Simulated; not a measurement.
# Rh(100) + 3 layers Pd(100) / 5.0 Å vacuum / Rh(100): current against voltage, part 2 of 2

Aim: the current through Rh(100) + 3 layers Pd(100) / 5.0 Å vacuum / Rh(100) against voltage, with the density solved under bias.

unnamed code; plane-wave DFT, PBE, PAW files; density and current solved under bias between two reservoirs (Landauer), atoms on ideal sites; PAW set soft_1 (the session's first sound run).

So far. Step 2 (The bias sweep): The biased cycles converged, and the potential of a lead differs from one period to the next by at most 26 meV, within some hundredths of an eV as wanted.

**4. The same junction, with changed settings: output.current_voltage.bias = [0.1, 0.2, 2.0]**

The run is repeated with changed settings as a check of sensitivity.

This step: plane-wave DFT, PBE, PAW files; density and current solved under bias between two reservoirs (Landauer), atoms on ideal sites; changed: output.current_voltage.bias = [0.1, 0.2, 2.0]; PAW set soft_1.

input.yaml reads:

```yaml
crystal:
  lattice:
    - [2.6891977995, 0.0, 0.0]
    - [0.0, 2.6891977995, 0.0]
    - [0.0, 0.0, 70.6744432608]
  atoms:
    - { symbol: Rh, position: [0.0, 0.0, 0.0990457042] }
    - { symbol: Rh, position: [0.5, 0.5, 0.1259514697] }
    - { symbol: Rh, position: [0.0, 0.0, 0.1528572353] }
    - { symbol: Rh, position: [0.5, 0.5, 0.1797630008] }
    - { symbol: Rh, position: [0.0, 0.0, 0.2066687663] }
    - { symbol: Rh, position: [0.5, 0.5, 0.2335745319] }
    - { symbol: Rh, position: [0.0, 0.0, 0.2604802974] }
    - { symbol: Rh, position: [0.5, 0.5, 0.287386063] }
    - { symbol: Rh, position: [0.0, 0.0, 0.3142918285] }
    - { symbol: Rh, position: [0.5, 0.5, 0.341197594] }
    - { symbol: Rh, position: [0.0, 0.0, 0.3681033596] }
    - { symbol: Rh, position: [0.5, 0.5, 0.3950091251] }
    - { symbol: Rh, position: [0.0, 0.0, 0.4219148906] }
    - { symbol: Pd, position: [0.5, 0.5, 0.4497618543] }
    - { symbol: Pd, position: [0.0, 0.0, 0.478550016] }
    - { symbol: Pd, position: [0.5, 0.5, 0.5073381778] }
    - { symbol: Rh, position: [0.5, 0.5, 0.5780851094] }
    - { symbol: Rh, position: [0.0, 0.0, 0.6049908749] }
    - { symbol: Rh, position: [0.5, 0.5, 0.6318966404] }
    - { symbol: Rh, position: [0.0, 0.0, 0.658802406] }
    - { symbol: Rh, position: [0.5, 0.5, 0.6857081715] }
    - { symbol: Rh, position: [0.0, 0.0, 0.712613937] }
    - { symbol: Rh, position: [0.5, 0.5, 0.7395197026] }
    - { symbol: Rh, position: [0.0, 0.0, 0.7664254681] }
    - { symbol: Rh, position: [0.5, 0.5, 0.7933312337] }
    - { symbol: Rh, position: [0.0, 0.0, 0.8202369992] }
    - { symbol: Rh, position: [0.5, 0.5, 0.8471427647] }
    - { symbol: Rh, position: [0.0, 0.0, 0.8740485303] }
    - { symbol: Rh, position: [0.5, 0.5, 0.9009542958] }
kpoints:
  mp_grid: { grid: [7, 7, 1] }
hamiltonian:
  xc: pbe
  pseudopotentials: { kind: paw, paw: { folder: soft_1 } }
scf:
  occupations: { method: fermi_dirac, width: 0.1 }
  max_iter: 80
output:
  current_voltage:
    leads: [[5, 7], [21, 23]]
    bias: [0.1, 0.2, 2.0]
    kmesh: [16, 16]
    de: 0.036
    electrode_ends: [15, 16]
  write_potential: true
  write_density: true
  volumetric_format: npy
```

Run with:

```bash
$ dft run input.yaml --threads 4 --pin off --max-ram 15360MiB --backend cpu --events-out ev --progress --plain --runs-dir out
```

Numbers of over 12 decimals in the logs are rounded to 6 here.

Output:

```text
[...]
Crystal: 29 atoms, lattice volume = 511.102 Å³
Basis set: ecut = 420 eV, 10105 PW (Γ)
Bands: 298, of which v1, the nominal top of the filled ones, is band 248 counted from 1 (247 counted from 0)
Symmetry: 8 space group operations
[...]
k-points: 10 of 49
[...]
SCF iter   1: F=—  HF=-187430.741904 eV  |F-HF|=—  |Δ(HF+E_count)|=         —  Δρ=2.22e-1  dr2=1.57e4  ethr=3.10e-3  ⟨swp⟩=6.2  Hψ=11216  notcnv=0  defer=100
[...]
SCF iter  16: F=-187392.133199 eV  HF=-187392.133199 eV  |F-HF|=6.96e-9  |Δ(HF+E_count)|=   1.31e-9  Δρ=5.63e-7  dr2=7.32e-9  ethr=2.02e-11  ⟨swp⟩=1.8  Hψ=6382  notcnv=0
SCF 1 converged in 16 iterations: F = -187392.133199 eV  dr2 = 7.32e-9
[...]
bias +0 V, iteration  1: dr2 4.84e-2 eV, mean Fermi level 16.3003 eV
bias +0 V, iteration  2: dr2 4.45e-3 eV, mean Fermi level 16.3033 eV
bias +0 V, iteration  3: dr2 6.20e-4 eV, mean Fermi level 16.3012 eV
bias +0 V, iteration  4: dr2 6.83e-5 eV, mean Fermi level 16.3023 eV
bias +0 V, iteration  5: dr2 1.32e-5 eV, mean Fermi level 16.3029 eV
bias +0 V, iteration  6: dr2 6.33e-7 eV, mean Fermi level 16.3031 eV
bias +0 V, iteration  7: dr2 3.45e-8 eV, mean Fermi level 16.3031 eV
bias +0.1 V, iteration  1: dr2 7.36e1 eV, mean Fermi level 16.2956 eV
bias +0.1 V, iteration  2: dr2 1.21e1 eV, mean Fermi level 16.2981 eV
bias +0.1 V, iteration  3: dr2 3.09e-3 eV, mean Fermi level 16.2990 eV
bias +0.1 V, iteration  4: dr2 1.38e-5 eV, mean Fermi level 16.2992 eV
bias +0.1 V, iteration  5: dr2 1.97e-6 eV, mean Fermi level 16.2991 eV
bias +0.1 V, iteration  6: dr2 7.44e-7 eV, mean Fermi level 16.2991 eV
bias +0.1 V, iteration  7: dr2 1.38e-7 eV, mean Fermi level 16.2991 eV
bias +0.1 V, iteration  8: dr2 2.57e-8 eV, mean Fermi level 16.2991 eV
bias +0.2 V, iteration  1: dr2 2.35e-4 eV, mean Fermi level 16.2951 eV
bias +0.2 V, iteration  2: dr2 1.84e-5 eV, mean Fermi level 16.2951 eV
bias +0.2 V, iteration  3: dr2 3.54e-6 eV, mean Fermi level 16.2950 eV
bias +0.2 V, iteration  4: dr2 2.90e-7 eV, mean Fermi level 16.2950 eV
bias +0.2 V, iteration  5: dr2 3.84e-8 eV, mean Fermi level 16.2950 eV
bias +2 V, iteration  1: dr2 2.72e4 eV, mean Fermi level 16.1712 eV
bias +2 V, iteration  2: dr2 1.30e3 eV, mean Fermi level 16.3660 eV
bias +2 V, iteration  3: dr2 4.63e2 eV, mean Fermi level 16.1771 eV
bias +2 V, iteration  4: dr2 3.14e1 eV, mean Fermi level 16.2447 eV
bias +2 V, iteration  5: dr2 1.76e1 eV, mean Fermi level 16.2399 eV
bias +2 V, iteration  6: dr2 8.73e0 eV, mean Fermi level 16.2276 eV
bias +2 V, iteration  7: dr2 3.71e0 eV, mean Fermi level 16.2249 eV
bias +2 V, iteration  8: dr2 1.53e-1 eV, mean Fermi level 16.2227 eV
bias +2 V, iteration  9: dr2 1.07e-1 eV, mean Fermi level 16.2202 eV
bias +2 V, iteration 10: dr2 1.92e-2 eV, mean Fermi level 16.2225 eV
bias +2 V, iteration 11: dr2 1.37e-2 eV, mean Fermi level 16.2238 eV
bias +2 V, iteration 12: dr2 2.20e-3 eV, mean Fermi level 16.2241 eV
bias +2 V, iteration 13: dr2 1.39e-3 eV, mean Fermi level 16.2238 eV
bias +2 V, iteration 14: dr2 3.88e-4 eV, mean Fermi level 16.2237 eV
bias +2 V, iteration 15: dr2 1.65e-4 eV, mean Fermi level 16.2235 eV
bias +2 V, iteration 16: dr2 2.90e-5 eV, mean Fermi level 16.2235 eV
bias +2 V, iteration 17: dr2 1.05e-5 eV, mean Fermi level 16.2235 eV
bias +2 V, iteration 18: dr2 1.28e-6 eV, mean Fermi level 16.2235 eV
bias +2 V, iteration 19: dr2 4.74e-7 eV, mean Fermi level 16.2235 eV
bias +2 V, iteration 20: dr2 1.14e-7 eV, mean Fermi level 16.2235 eV
bias +2 V, iteration 21: dr2 2.89e-8 eV, mean Fermi level 16.2235 eV
transmission: 234 of 2340 steps passed
transmission: 468 of 2340 steps passed
[...]
transmission: 2430 of 2430 steps passed
[...]
SCF converged after 16 iterations
Free energy (F): -187392.133199 eV
[...]
Internal energy: -187390.876477 eV  (E = F + TS)
E sigma→0 (E₀):  -187391.504838 eV
Entropy (-TS):   -1.256722 eV (-43.335 meV/atom)
Fermi energy:    16.299269 eV
[...]
--- Band table (eV; the first three rows and the last of 10) ---
  k-point 0: bands = [... 244 lower, 15.9586, 15.9675, 15.9928, 15.9928, 16.1347, 16.1542, 16.1849, 16.1849, ... 46 higher]
  k-point 1: bands = [... 244 lower, 15.6304, 15.6455, 15.6662, 15.6879, 15.7295, 15.8805, 15.8916, 15.9140, ... 46 higher]
  k-point 2: bands = [... 244 lower, 15.7565, 15.8273, 15.8307, 15.8531, 15.9271, 15.9398, 15.9499, 15.9830, ... 46 higher]
  k-point 9: bands = [... 244 lower, 16.9645, 16.9655, 16.9670, 16.9693, 16.9708, 16.9738, 16.9750, 16.9887, ... 46 higher]
--- Current–voltage curve ---
[...]
electrodes : end at 35.86 and 40.86 Å
  density    : 331 bands, filled at a thermal energy of 1.000e-1 eV; current at 300 K
[...]
At 0 V the conductance is 6.0610e-6 S, 8.3810e13 S/m².
```

The job ended after 24 min (4 threads of Arm Neoverse V2, shared host; peak memory 3.9 GiB).

This step gave:

```
current at 0.1 V                          : 6.11e-7 A
voltage drop at 0.1 V                     : 0.09746 V
current at 0.2 V                          : 1.21e-6 A
voltage drop at 0.2 V                     : 0.1948 V
current at 2 V                            : 9.98e-6 A
voltage drop at 2 V                       : 1.955 V
I/V at the lowest positive bias, per cell : 0.07881 G₀
```

Cell area 7.232 Å². The current through one cell, I by bias:

| bias (V) | current through one cell, I (μA) |
| --- | --- |
| 0.000 | 0 |
| 0.100 | 0.611 |
| 0.200 | 1.21 |
| 2.000 | 9.98 |

Curves for up to five of the biases; the window between the two Fermi levels is ±V/2. Transmission per spin, zone mean against energy, zero at the mean Fermi level; read off at these points:

| energy (eV) | 0 V | 0.1 V | 0.2 V | 2 V |
| --- | --- | --- | --- | --- |
| -1.20 | - | - | - | 0.0210 |
| -1.00 | - | - | - | 0.0213 |
| -0.80 | - | - | - | 0.0546 |
| -0.76 | - | - | - | 0.0622 |
| -0.60 | - | - | - | 0.0458 |
| -0.40 | - | - | - | 0.0603 |
| -0.20 | 0.0802 | 0.0853 | 0.0889 | 0.0516 |
| -0.14 | 0.0888 | 0.0892 | 0.0725 | 0.0571 |
| -0.11 | 0.0920 | 0.0807 | 0.0726 | 0.0599 |
| 0.00 | 0.0761 | 0.0772 | 0.0775 | 0.0601 |
| 0.04 | 0.0775 | 0.0826 | 0.0813 | 0.0629 |
| 0.07 | 0.0783 | 0.0800 | 0.0813 | 0.0693 |
| 0.20 | 0.0709 | 0.0703 | 0.0708 | 0.113 |
| 0.40 | - | - | - | 0.0827 |
| 0.60 | - | - | - | 0.0765 |
| 0.80 | - | - | - | 0.0784 |
| 1.00 | - | - | - | 0.0837 |
| 1.20 | - | - | - | 0.0845 |

Open channels of the leads at 0 V, zone mean against energy, zero at the Fermi level:

| energy (eV) | channels left | channels right |
| --- | --- | --- |
| -0.288 | 1.91 | 1.89 |
| -0.252 | 1.94 | 1.92 |
| -0.216 | 1.92 | 1.98 |
| -0.180 | 2.08 | 2.05 |
| -0.144 | 2.11 | 2.11 |
| -0.108 | 2.23 | 2.23 |
| -0.072 | 2.23 | 2.30 |
| -0.036 | 2.30 | 2.30 |
| 0.000 | 2.33 | 2.33 |
| 0.036 | 2.27 | 2.27 |
| 0.072 | 2.25 | 2.23 |
| 0.108 | 2.30 | 2.28 |
| 0.144 | 2.28 | 2.28 |
| 0.180 | 2.14 | 2.23 |
| 0.216 | 2.33 | 2.36 |
| 0.252 | 2.42 | 2.42 |
| 0.288 | 2.42 | 2.42 |

Hartree potential energy less that at 0 V, planar mean against z:

| z (Å) | 0.1 V (eV) | 0.2 V (eV) | 2 V (eV) |
| --- | --- | --- | --- |
| 0 | -0.0047 | -0.0089 | -0.075 |
| 2 | 0.0140 | 0.0284 | 0.298 |
| 4 | 0.0326 | 0.0656 | 0.667 |
| 6 | 0.0460 | 0.0920 | 0.923 |
| 8 | 0.0460 | 0.0919 | 0.919 |
| 10 | 0.0459 | 0.0917 | 0.919 |
| 12 | 0.0456 | 0.0913 | 0.917 |
| 14 | 0.0454 | 0.0908 | 0.912 |
| 16 | 0.0452 | 0.0904 | 0.907 |
| 18 | 0.0450 | 0.0900 | 0.902 |
| 20 | 0.0449 | 0.0897 | 0.898 |
| 22 | 0.0450 | 0.0900 | 0.900 |
| 24 | 0.0449 | 0.0897 | 0.897 |
| 26 | 0.0449 | 0.0896 | 0.899 |
| 28 | 0.0450 | 0.0897 | 0.898 |
| 30 | 0.0450 | 0.0900 | 0.899 |
| 32 | 0.0454 | 0.0905 | 0.900 |
| 34 | 0.0449 | 0.0893 | 0.871 |
| 36 | 0.0450 | 0.0894 | 0.884 |
| 38 | 0.00719 | 0.0150 | 0.145 |
| 40 | -0.0525 | -0.105 | -1.06 |
| 42 | -0.0522 | -0.104 | -1.05 |
| 44 | -0.0524 | -0.105 | -1.06 |
| 46 | -0.0527 | -0.105 | -1.06 |
| 48 | -0.0527 | -0.105 | -1.06 |
| 50 | -0.0526 | -0.105 | -1.06 |
| 52 | -0.0529 | -0.106 | -1.06 |
| 54 | -0.0532 | -0.106 | -1.07 |
| 56 | -0.0535 | -0.107 | -1.07 |
| 58 | -0.0537 | -0.108 | -1.08 |
| 60 | -0.0539 | -0.108 | -1.08 |
| 62 | -0.0538 | -0.108 | -1.08 |
| 64 | -0.0541 | -0.108 | -1.08 |
| 66 | -0.0475 | -0.0947 | -0.932 |
| 68 | -0.0297 | -0.0589 | -0.572 |
| 70 | -0.0111 | -0.0216 | -0.201 |

The currents are 6.11e-7 A at 0.1 V, 1.21e-6 A at 0.2 V and 9.98e-6 A at 2 V.

**5. What came out**

| Item | Value |
| --- | --- |
| conductance at 0 V | 8.4e13 S/m² |
| current density at -1 V | -8.62e13 A/m² |
| current density at -0.5 V | -4.34e13 A/m² |
| current density at 0.5 V | 4.41e13 A/m² |
| current density at 1 V | 8.38e13 A/m² |
| voltage drop at 1 V | 0.973 V |

What this shows: The junction passes 8.4e13 A/m² at 1 V and has a conductance of 8.4e13 S/m² at 0 V. With 0.078 G0 per surface cell the junction lies between tunnelling and contact. 97.3 % of the bias falls between the cuts in the two leads at 1 V, the rest at the reservoirs. From 0.5 to 1 V in size, I/V changes by a factor of 0.95 on the positive branch (near linear) and 0.99 on the negative one (near linear). At ±1 V the two directions differ by 2.9 % (11 % on the half mesh), too little to show a rectification. On every other k-point the current differs by up to 16 % (at 0.5 V), so the mesh isn't converged. Pd(100) is compressed by 2.2 % in plane to fit Rh(100), at its own atomic volume.

[Logs are printed without paths, hosts, clocks, repeated set-up lines and the standing remarks that a program may print on its own settings, such as how far it seeks lower states.]

[Hosts, paths, dates, database ids (printed as entryN), source tags and the programs' standing remarks are cut or masked in the printed files.]
